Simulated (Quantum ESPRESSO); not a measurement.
# Energy and gap at +3 % biaxial strain: 1T-MgF2, 1 layer

Method. Quantum ESPRESSO 7.5 driven by ASE, PBE, GBRV ultrasoft, ESM (bc1); atomic heights clamped; cell area 8.371 Å² at zero strain.

```
strain (%)  energy (meV a cell)  gap on the mesh (eV)
        −3                59.17                 7.862
      −1.5                15.54                 7.642
         0                 0.00                 7.424
      +1.5                 9.63                 7.212
```

One more run was made and is withheld. What are energy and gap at +3 %, and how stiff is the sheet?

**Fit.** About zero, E'' = (15.54 + 9.63 − 2 × 0.00)/1.5² = 11.19 meV per %² and E' = (9.63 − 15.54)/3 = −1.97 meV per %. With E = A K ε², where K = (C11 + C22)/2 + C12 (C11 + C12 for a hexagonal sheet), K = 11.19 × 10/(2 × 8.371) × 16.02 = 107 N/m. The parabola gives E(+3 %) = 0.00 + 3 × (−1.97) + 4.5 × 11.19 = 44.4 meV. Continuing the last slope, the gap is 2 × 7.212 − 7.424 = 7.000 eV.

What the calculation gave: E = 41.8 meV and the gap 7.003 eV. The parabola misses by +2.6 meV, too high, since bonds soften under tension. The gap's line misses by −0.003 eV.

**Limits.** Clamped heights stiffen sheets with several planes. Semilocal gap, no spin-orbit coupling.

Run time: 1.7 min on 2 MPI ranks of Arm Neoverse V2, shared host (Quantum ESPRESSO, whole script of 5 runs, PBE, MgF2, k-mesh 12×12×1, cutoff 40 Ry).

[Logs are printed without paths, hosts, clocks, repeated set-up lines and the standing remarks that a program may print on its own settings, such as how far it seeks lower states.]
